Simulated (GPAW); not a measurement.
Records of electronic-structure calculations.

**STM contrast on Cr2CO2 MXene monolayer**

The cell holds 5 atoms: 2 O, 2 Cr and 1 C. Its edges and angles: a = 2.886 Å, b = 2.886 Å, c = 18.474 Å, α = 90.0°, β = 90.0°, γ = 120.0°. Vacuum lies along c.

```
method                              : GPAW, PAW setups; slab in vacuum (and 1 further level or step)
program                             : GPAW 26.7.0
settings of one run                 : mode pw, cutoff 500 eV, PBE, k mesh (12, 12), fermi-dirac smearing, smearing width 0.05 eV, nbands 160, dipole on, probe 4.8 Å, height 4 Å, vac 7 Å, STM (-2, -1, 1.5) V, collinear spin, starting moments 0 2 0 2 0 μB
cost                                : 2 runs, 23 min in all on 1 thread of Arm Neoverse V1, shared host (the runs of this entry)
notes                               : The images are of Tersoff-Hamann type: an s-wave tip, no tip-sample forces, heights closer than in a microscope. One magnetic start was tried; another order may lie lower. The layer’s cell and atoms come from the relaxation; spin-orbit coupling and temperature are left out.
work function, upper and lower face : 6.429 and 6.418 eV
dipole along the normal             : -1.9e-4 e Å, near the numerical noise
corrugation at -2 V                 : 0.258 Å as printed, 0.069 Å or less without short-wave noise
corrugation at -1 V                 : 0.252 Å as printed, 0.095 Å or less without short-wave noise
corrugation at 1.5 V                : 0.169 Å as printed, 0.12 Å or less without short-wave noise
```

At -2 V, -1 V and 1.5 V GPAW's map carries short-wave noise, which can't be real at this height: without waves under 1.5 Å it spans 0.069 Å against 0.26 Å printed, 0.095 Å against 0.25 Å printed and 0.12 Å against 0.17 Å printed. The reading below uses the filtered value, which may still be too high. The corrugation at constant current is largest at 1.5 V, where the tip height varies by 0.12 Å over the cell. Negative sample bias images filled states, positive bias empty ones.

[Logs are printed without paths, hosts, clocks, repeated set-up lines and the standing remarks that a program may print on its own settings, such as how far it seeks lower states.]

[Hosts, paths, dates, database ids (printed as entryN), source tags and the programs' standing remarks are cut or masked in the printed files.]
